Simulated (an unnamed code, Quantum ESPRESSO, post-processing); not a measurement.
# Charging Ru(0001), 4 layers, part 4 of 6

How does the Fermi level of Ru(0001), 4 layers move as charge is added against a counter-electrode?

Quantum ESPRESSO 7.5; plane-wave DFT, LDA, GBRV ultrasoft pseudopotentials; geometry by the unnamed code with PAW datasets.

So far. Step 7 (Self-consistent run: charge 0.0189 e): The electrode's potential over the Fermi level goes from 6.322 to 7.211 eV, the far face's from 5.469 to 5.471 eV.

## Step 8: SCF with pw.x: charge 0.0379 e

Contents of q5.in:

```
&control
  prefix = 'q5'
  outdir = './out'
  pseudo_dir = './pseudo'
  calculation = 'scf'
  tprnfor = .true.
/
&system
  ibrav = 0
  nat = 4
  ntyp = 1
  ecutwfc = 40
  ecutrho = 200
  occupations = 'smearing'
  smearing = 'mv'
  degauss = 0.02
  assume_isolated = 'esm'
  esm_bc = 'bc3'
  tot_charge = 0.0379
/
&electrons
  conv_thr = 1e-08
  mixing_beta = 0.4
  electron_maxstep = 120
  mixing_mode = 'local-TF'
  startingpot = 'file'
/
ATOMIC_SPECIES
  Ru  101.0700  ru_lda_v1.2.uspp.F.UPF
CELL_PARAMETERS angstrom
  2.69999999998962 0.00000000000000 0.00000000000000
  1.34999999999481 2.33826859020899 0.00000000000000
  0.00000000000000 0.00000000000000 21.41520000000000
ATOMIC_POSITIONS crystal
  Ru  0.666666666667 0.666666666667 -0.032226133169
  Ru  0.000000000000 0.000000000000 0.067628175931
  Ru  0.666666666667 0.666666666667 0.168306142572
  Ru  -0.000000000000 -0.000000000000 0.265705157414
K_POINTS automatic
  12 12 1 0 0 0
```

On the command line:

```
> cp -r out/q4.save out/q5.save
> OMP_NUM_THREADS=1 mpirun -n 4 pw.x -nk 4 -in q5.in > q5.out
```

The log of the run:

```text
[banner, memory and clock lines left out]
Program PWSCF v.7.5 starts
[...]
Message from routine setup:
[...]
number of electrons       =        63.96
     number of Kohn-Sham states=           38
     kinetic-energy cutoff     =      40.0000  Ry
     charge density cutoff     =     200.0000  Ry
[...]
number of k points=    19  Marzari-Vanderbilt smearing, width (Ry)=  0.0200
[...]
Dense  grid:    43623 G-vectors     FFT dimensions: (  24,  24, 192)
[...]
The initial density is read from file :
[...]
negative rho (up, down):  2.925E-01 0.000E+00
     Starting wfcs are   52 randomized atomic wfcs
[...]
negative rho (up, down):  2.932E-01 0.000E+00
[...]
estimated scf accuracy    <      10.09613051 Ry
[...]
negative rho (up, down):  2.929E-01 0.000E+00
[...]
estimated scf accuracy    <       1.24444127 Ry
[...]
negative rho (up, down):  2.928E-01 0.000E+00
[...]
estimated scf accuracy    <       0.02269248 Ry
[...]
negative rho (up, down):  2.924E-01 0.000E+00
[...]
estimated scf accuracy    <       0.02633698 Ry
[...]
negative rho (up, down):  2.924E-01 0.000E+00
[...]
estimated scf accuracy    <       0.01689610 Ry
[...]
negative rho (up, down):  2.924E-01 0.000E+00
[...]
estimated scf accuracy    <       0.01421564 Ry
[...]
negative rho (up, down):  2.926E-01 0.000E+00
[...]
estimated scf accuracy    <       0.02022512 Ry
[...]
negative rho (up, down):  2.926E-01 0.000E+00
[...]
estimated scf accuracy    <       0.00141004 Ry
[...]
negative rho (up, down):  2.926E-01 0.000E+00
[...]
estimated scf accuracy    <       0.00631328 Ry
[...]
negative rho (up, down):  2.927E-01 0.000E+00
[...]
estimated scf accuracy    <       0.00235555 Ry
[...]
negative rho (up, down):  2.926E-01 0.000E+00
[...]
estimated scf accuracy    <       0.00175880 Ry
[...]
negative rho (up, down):  2.926E-01 0.000E+00
[...]
estimated scf accuracy    <       0.00248917 Ry
[...]
negative rho (up, down):  2.926E-01 0.000E+00
[...]
estimated scf accuracy    <       0.00164136 Ry
[...]
negative rho (up, down):  2.926E-01 0.000E+00
[...]
estimated scf accuracy    <       0.00099691 Ry
[...]
negative rho (up, down):  2.926E-01 0.000E+00
[...]
estimated scf accuracy    <       0.00009868 Ry
[...]
negative rho (up, down):  2.926E-01 0.000E+00
[...]
estimated scf accuracy    <       0.00005415 Ry
[...]
negative rho (up, down):  2.926E-01 0.000E+00
[...]
estimated scf accuracy    <       0.00022878 Ry
[...]
negative rho (up, down):  2.926E-01 0.000E+00
[...]
estimated scf accuracy    <       0.00018433 Ry
[...]
negative rho (up, down):  2.926E-01 0.000E+00
[...]
estimated scf accuracy    <       0.00005631 Ry
[...]
negative rho (up, down):  2.926E-01 0.000E+00
[...]
estimated scf accuracy    <       0.00009931 Ry
[...]
negative rho (up, down):  2.926E-01 0.000E+00
[...]
estimated scf accuracy    <       0.00008326 Ry
[...]
negative rho (up, down):  2.926E-01 0.000E+00
[...]
estimated scf accuracy    <       0.00012016 Ry
[...]
negative rho (up, down):  2.926E-01 0.000E+00
[...]
estimated scf accuracy    <       0.00003571 Ry
[...]
negative rho (up, down):  2.926E-01 0.000E+00
[...]
estimated scf accuracy    <       0.00000394 Ry
[...]
negative rho (up, down):  2.926E-01 0.000E+00
[...]
estimated scf accuracy    <       0.00001348 Ry
[...]
negative rho (up, down):  2.926E-01 0.000E+00
[...]
estimated scf accuracy    <       0.00001109 Ry
[...]
negative rho (up, down):  2.926E-01 0.000E+00
[...]
estimated scf accuracy    <       0.00001527 Ry
[...]
negative rho (up, down):  2.926E-01 0.000E+00
[...]
estimated scf accuracy    <       0.00001187 Ry
[...]
negative rho (up, down):  2.926E-01 0.000E+00
[...]
estimated scf accuracy    <       0.00000963 Ry
[...]
negative rho (up, down):  2.926E-01 0.000E+00
[...]
estimated scf accuracy    <       0.00000237 Ry
[...]
negative rho (up, down):  2.926E-01 0.000E+00
[...]
estimated scf accuracy    <       0.00000248 Ry
[...]
negative rho (up, down):  2.926E-01 0.000E+00
[...]
estimated scf accuracy    <       0.00000122 Ry
[...]
negative rho (up, down):  2.926E-01 0.000E+00
[...]
estimated scf accuracy    <       0.00000009 Ry
[...]
negative rho (up, down):  2.926E-01 0.000E+00
[...]
estimated scf accuracy    <       0.00000011 Ry
[...]
negative rho (up, down):  2.926E-01 0.000E+00
[...]
the Fermi energy is    -9.0370 ev
!    total energy              =    -777.54125349 Ry
     estimated scf accuracy    <          5.9E-09 Ry
     smearing contrib. (-TS)   =       0.00060514 Ry
     internal energy E=F+TS    =    -777.54185863 Ry
[...]
one-electron contribution =  -58815.65419519 Ry
     hartree contribution      =   29378.48408099 Ry
     xc contribution           =    -102.78125185 Ry
     ewald contribution        =   28762.40950742 Ry
     convergence has been achieved in  35 iterations
     negative rho (up, down):  2.926E-01 0.000E+00
[...]
Total force =     0.057344     Total SCF correction =     0.000748
[...]
```

This step gave:

| Quantity | Value |
| --- | --- |
| Fermi energy | -9.037 eV |
| vacuum line at the lower end of the cell, over the Fermi level | 5.467 eV |
| slope of the potential above | 1.087 eV/Å |
| vacuum line at the upper end of the cell, over the Fermi level | 9.037 eV |

The electrode's potential over the Fermi level goes from 7.211 to 9.037 eV, the far face's from 5.471 to 5.467 eV.

Gauss's law asks for a slope of 180.95 q/A = 1.086 eV/Å in the gap; the run gives 1.087.

Each curve counts from the Fermi level of its own run.

The potential energy (potential at -0.0189 e) oscillates, so the rows of the table below give means over windows of 2 Å about each position, cut where the curve ends. Its maxima inside the range that stand out by 2 % of the span (Å: eV): 0.3: -1.51, 2.6: -1.59, 4.7: -2.10, 8.0: 4.94. Its minima: -0.7: -48.5, 1.4: -49.0, 3.6: -48.8, 5.7: -48.7.

The runs together. Potential energy against z; means over each step:

```tsv
z (Å)	potential at -0.0189 e (eV)	potential at -0.0095 e (eV)	potential at 0 e (eV)	potential at 0.0095 e (eV)	potential at 0.0189 e (eV)	potential at 0.0379 e (eV)
-10	5.48	5.49	5.48	5.47	5.47	5.47
-8	5.48	5.48	5.48	5.47	5.47	5.47
-6	5.48	5.48	5.48	5.47	5.47	5.47
-4	5.44	5.45	5.45	5.43	5.44	5.43
-2	-1.13	-1.12	-1.12	-1.13	-1.13	-1.13
0	-19.3	-19.3	-19.3	-19.3	-19.3	-19.3
2	-20.2	-20.2	-20.2	-20.2	-20.2	-20.2
4	-21.1	-21.1	-21.1	-21.1	-21.1	-21.1
6	-19.9	-19.9	-19.9	-19.9	-19.9	-19.9
8	4.63	4.80	4.97	5.16	5.35	5.76
10	4.21	4.81	5.44	6.07	6.72	8.05
```

## Step 9: Potential against charge, and the capacitance

This step gave:

```
mean capacitance (straight-line fit) : 2.710 μF/cm²
effective gap ε₀/C                   : 3.267 Å
```

Electrode's potential less the Fermi level against charge of the slab:

```tsv
charge of the slab (1e13 e/cm²)	electrode's potential less the Fermi level (eV)
-2.99	3.72
-1.50	4.57
0.00	5.44
1.50	6.32
2.99	7.21
6.00	9.04
```

Table of differential capacitance by charge of the slab:

```tsv
charge of the slab (1e13 e/cm²)	differential capacitance (μF/cm²)
-2.25	2.82
-0.75	2.77
0.75	2.73
2.25	2.69
4.50	2.64
```

## Step 10: SCF with pw.x: constant Fermi level -3.0 eV

GC-SCF turns the question round: the Fermi level is set (gcscf_mu, against the electrode) and the charge is found.

mu0.in is the input of step 8 with these lines changed:

```diff
@@ -1,3 +1,3 @@
 &control
-  prefix = 'q5'
+  prefix = 'mu0'
   outdir = './out'
@@ -18,10 +18,14 @@
   esm_bc = 'bc3'
-  tot_charge = 0.0379
+  lgcscf = .true.
+  gcscf_mu = -3.0
+  gcscf_conv_thr = 0.001
 /
 &electrons
-  conv_thr = 1e-08
-  mixing_beta = 0.4
-  electron_maxstep = 120
-  mixing_mode = 'local-TF'
-  startingpot = 'file'
+  conv_thr = 1e-09
+  mixing_beta = 0.2
+  electron_maxstep = 160
+  mixing_mode = 'TF'
+  diagonalization = 'rmm-davidson'
+  diago_rmm_conv = .false.
+  diago_full_acc = .true.
 /
```

On the command line:

```
> OMP_NUM_THREADS=1 mpirun -n 4 pw.x -nk 4 -in mu0.in > mu0.out
```

The log of the run:

```text
[banner, memory and clock lines left out]
Program PWSCF v.7.5 starts
[citation notice left out]

[...]
Message from routine iosys:
[...]
Message from routine setup:
[...]
bravais-lattice index     =            0
     lattice parameter (alat)  =       5.1023  a.u.
     unit-cell volume          =     912.3824 (a.u.)^3
     number of atoms/cell      =            4
     number of atomic types    =            1
     number of electrons       =        64.00
     number of Kohn-Sham states=           38
     kinetic-energy cutoff     =      40.0000  Ry
     charge density cutoff     =     200.0000  Ry
     scf convergence threshold =      1.0E-09
     mixing beta               =       0.2000
     number of iterations used =            8  TF        mixing
     Exchange-correlation= SLA  PZ   NOGX NOGC
                           (   1   1   0   0   0   0   0)

     Effective Screening Medium Method
     Boundary Conditions: Vacuum-Slab-Metal
     total charge in unit cell        =   0.0000
     grid points for fit at edges     =        4

     >>>>> Grand-Canonical SCF is activated <<<<<
     Initial Total Charge  =     0.000000 e
     Target Fermi Energy   =    -3.000000 eV
     Thr. of Fermi Energy  =     0.001000 eV
     Wave-shift of Kerker  =     0.400000 bohr^-1
     Wave-shift of Hartree =     1.500000 bohr^-1
     Mixing Rate of Fermi  =     0.050000

[...]
PseudoPot. # 1 for Ru read from file:
     ./pseudo/ru_lda_v1.2.uspp.F.UPF
     Pseudo is Ultrasoft + core correction, Zval = 16.0
     Generated by new atomic code, or converted to UPF format
     Using radial grid of  967 points,  6 beta functions with:
                l(1) =   0
                l(2) =   0
                l(3) =   1
                l(4) =   1
                l(5) =   2
                l(6) =   2
     Q(r) pseudized with  8 coefficients,  rinner =    1.300   1.300   1.300
                                                       1.300   1.300

     atomic species   valence    mass     pseudopotential
     Ru               16.00   101.07000     Ru( 1.00)

      6 Sym. Ops. (no inversion) found

[...]
number of k points=    19  Marzari-Vanderbilt smearing, width (Ry)=  0.0200
[...]
Dense  grid:    43623 G-vectors     FFT dimensions: (  24,  24, 192)

     Smooth grid:    31201 G-vectors     FFT dimensions: (  24,  24, 180)

     Initial potential from superposition of free atoms

     starting charge      60.0000, renormalised to      64.0000

     negative rho (up, down):  3.009E-01 0.000E+00
     Starting wfcs are   52 randomized atomic wfcs

     Self-consistent Calculation

     iteration #  1     ecut=    40.00 Ry     beta= 0.20
     Davidson diagonalization with overlap
     ethr =  1.00E-05,  avg # of iterations = 85.1

     negative rho (up, down):  2.931E-01 0.000E+00

     total energy              =    -778.33156709 Ry
     estimated scf accuracy    <       3.42124472 Ry

     total charge of GC-SCF    =       0.01407533 e
     the Fermi energy          =       0.38364455 eV
                        (error :       3.38364455 eV)

     iteration #  2     ecut=    40.00 Ry     beta= 0.20
[...]
negative rho (up, down):  2.908E-01 0.000E+00

[...]
total energy              =    -776.97112033 Ry
     estimated scf accuracy    <       1.52980690 Ry

     total charge of GC-SCF    =       0.00878424 e
     the Fermi energy          =      -3.66855652 eV
                        (error :       0.66855652 eV)

     iteration #  3     ecut=    40.00 Ry     beta= 0.20
     RMM-DIIS diagonalization
     c_bands:  7 eigenvalues not converged
     c_bands:  8 eigenvalues not converged
     c_bands:  5 eigenvalues not converged
     c_bands:  4 eigenvalues not converged
     c_bands:  5 eigenvalues not converged
[...]
negative rho (up, down):  2.909E-01 0.000E+00

[...]
total energy              =    -777.19782814 Ry
     estimated scf accuracy    <       2.61898607 Ry

     total charge of GC-SCF    =       0.01029451 e
     the Fermi energy          =      -1.43699124 eV
                        (error :       1.56300876 eV)

     iteration #  4     ecut=    40.00 Ry     beta= 0.20
     RMM-DIIS diagonalization
     c_bands:  1 eigenvalues not converged
     c_bands:  1 eigenvalues not converged
     c_bands:  4 eigenvalues not converged
[...]
negative rho (up, down):  2.922E-01 0.000E+00

[...]
total energy              =    -777.62921968 Ry
     estimated scf accuracy    <       0.32092477 Ry

     total charge of GC-SCF    =       0.00547493 e
     the Fermi energy          =      -4.29189619 eV
                        (error :       1.29189619 eV)

     iteration #  5     ecut=    40.00 Ry     beta= 0.20
[...]
negative rho (up, down):  2.964E-01 0.000E+00

[...]
total energy              =    -777.50570885 Ry
     estimated scf accuracy    <       0.18355286 Ry

     total charge of GC-SCF    =      -0.00531856 e
     the Fermi energy          =      -3.92476140 eV
                        (error :       0.92476140 eV)

     iteration #  6     ecut=    40.00 Ry     beta= 0.20
     RMM-DIIS diagonalization
     c_bands:  3 eigenvalues not converged
[...]
negative rho (up, down):  2.981E-01 0.000E+00

[...]
total energy              =    -777.55240246 Ry
     estimated scf accuracy    <       0.00764632 Ry

     total charge of GC-SCF    =      -0.00560179 e
     the Fermi energy          =      -3.26311429 eV
                        (error :       0.26311429 eV)

[...]
iteration # 41     ecut=    40.00 Ry     beta= 0.20
     RMM-DIIS diagonalization
[...]
negative rho (up, down):  2.927E-01 0.000E+00

[...]
total energy              =    -777.56643903 Ry
     estimated scf accuracy    <          2.3E-09 Ry

     total charge of GC-SCF    =      -0.02695654 e
     the Fermi energy          =      -3.00069186 eV
                        (error :       0.00069186 eV)

     iteration # 42     ecut=    40.00 Ry     beta= 0.20
     RMM-DIIS diagonalization
[...]
negative rho (up, down):  2.927E-01 0.000E+00

[...]
total energy              =    -777.56650335 Ry
     estimated scf accuracy    <          1.7E-09 Ry

     total charge of GC-SCF    =      -0.02697089 e
     the Fermi energy          =      -3.00060700 eV
                        (error :       0.00060700 eV)

     iteration # 43     ecut=    40.00 Ry     beta= 0.20
     RMM-DIIS diagonalization
[...]
negative rho (up, down):  2.927E-01 0.000E+00

[...]
total energy              =    -777.56679138 Ry
     estimated scf accuracy    <          1.6E-09 Ry

     total charge of GC-SCF    =      -0.02701538 e
     the Fermi energy          =      -3.00053473 eV
                        (error :       0.00053473 eV)

     iteration # 44     ecut=    40.00 Ry     beta= 0.20
     RMM-DIIS diagonalization
[...]
negative rho (up, down):  2.927E-01 0.000E+00

[...]
End of self-consistent calculation

          k = 0.0000 0.0000 0.0000 (  3873 PWs)   bands (ev):

   -76.0896 -75.9849 -75.6075 -75.5629 -46.5005 -46.0629 -45.6924 -45.6924
   -45.6022 -45.6022 -45.5366 -45.4060 -45.2183 -45.2183 -45.1720 -45.1720
   -10.5926  -9.3917  -8.9707  -8.6456  -5.8431  -5.8431  -5.6689  -5.6689
    -5.6504  -5.5652  -5.0986  -5.0986  -4.9714  -4.9714  -4.8203  -3.8098
    -3.8098  -2.9912  -2.8167  -2.8167  -1.9871  -1.9871

          k = 0.0000 0.0962 0.0000 (  3859 PWs)   bands (ev):

   -76.0805 -75.9785 -75.6008 -75.5560 -46.4825 -46.0652 -45.7368 -45.7075
   -45.6775 -45.6130 -45.5089 -45.4148 -45.2653 -45.2298 -45.2205 -45.1837
   -10.3434  -9.1556  -8.7591  -8.4007  -6.1153  -5.9342  -5.8237  -5.6592
    -5.5914  -5.5068  -5.2039  -5.0692  -4.9392  -4.8032  -4.7371  -3.9840
    -3.8670  -3.4236  -3.1262  -2.8759  -2.5846  -1.9928

[...]
the Fermi energy is    -3.0002 ev

!    total energy              =    -777.56683854 Ry
     estimated scf accuracy    <          9.0E-10 Ry

!    total charge of GC-SCF    =      -0.02706895 e
     smearing contrib. (-TS)   =       0.00079974 Ry
     internal energy E=F+TS    =    -777.56763828 Ry

     The total energy is F=E-TS. E is the sum of the following terms:
     one-electron contribution =  -58844.06282400 Ry
     hartree contribution      =   29406.88634878 Ry
     xc contribution           =    -102.80663908 Ry
     ewald contribution        =   28762.40950742 Ry
     pot.stat. contrib. (-muN) =       0.00596859 Ry

     convergence has been achieved in  44 iterations

     negative rho (up, down):  2.927E-01 0.000E+00

     Forces acting on atoms (cartesian axes, Ry/au):

     atom    1 type  1   force =     0.00000000    0.00000000    0.04470766
     atom    2 type  1   force =     0.00000000    0.00000000   -0.01750326
     atom    3 type  1   force =     0.00000000    0.00000000    0.00023726
     atom    4 type  1   force =     0.00000000    0.00000000   -0.02738862

     Total force =     0.055275     Total SCF correction =     0.000578

[...]
```

This step gave:

```
Fermi energy                                                   : -3.000 eV
charge found by GC-SCF                                         : -0.02707 e
vacuum line at the lower end of the cell, over the Fermi level : 5.484 eV
slope of the potential above                                   : -0.7706 eV/Å
vacuum line at the upper end of the cell, over the Fermi level : 3.002 eV
```

The potential energy, planar mean oscillates, so the rows of the table below give means over windows of 2.24 Å about each position, cut where the curve ends. Its maxima inside the range that stand out by 2 % of the span (Å: eV): 0.3: -1.52, 2.6: -1.59, 4.7: -2.10, 7.9: 4.82. Its minima: -0.7: -48.5, 1.4: -49.0, 3.6: -48.8, 5.7: -48.7.

Electrostatic potential energy of an electron; zero at the Fermi level. The potential energy, planar mean by z; means over each step:

```tsv
z (Å)	potential energy, planar mean (eV)
-9.59	5.48
-7.35	5.48
-5.11	5.48
-2.87	4.69
-0.63	-18.6
1.61	-19.2
3.85	-19.5
6.09	-17.5
8.33	4.51
10.57	3.53
```

Gauss's law asks for a slope of 180.95 q/A = -0.776 eV/Å in the gap; the run gives -0.771.

(Part 4 of 6 ends here.)

[Logs are printed without paths, hosts, clocks, repeated set-up lines and the standing remarks that a program may print on its own settings, such as how far it seeks lower states.]

[Hosts, paths, dates, database ids (printed as entryN), source tags and the programs' standing remarks are cut or masked in the printed files.]

[Maps of the electrostatic potential energy from the unnamed code leave out the sawtooth potential of an applied field or a dipole correction, so their vacuum need not be flat; planar profiles and work functions include it.]
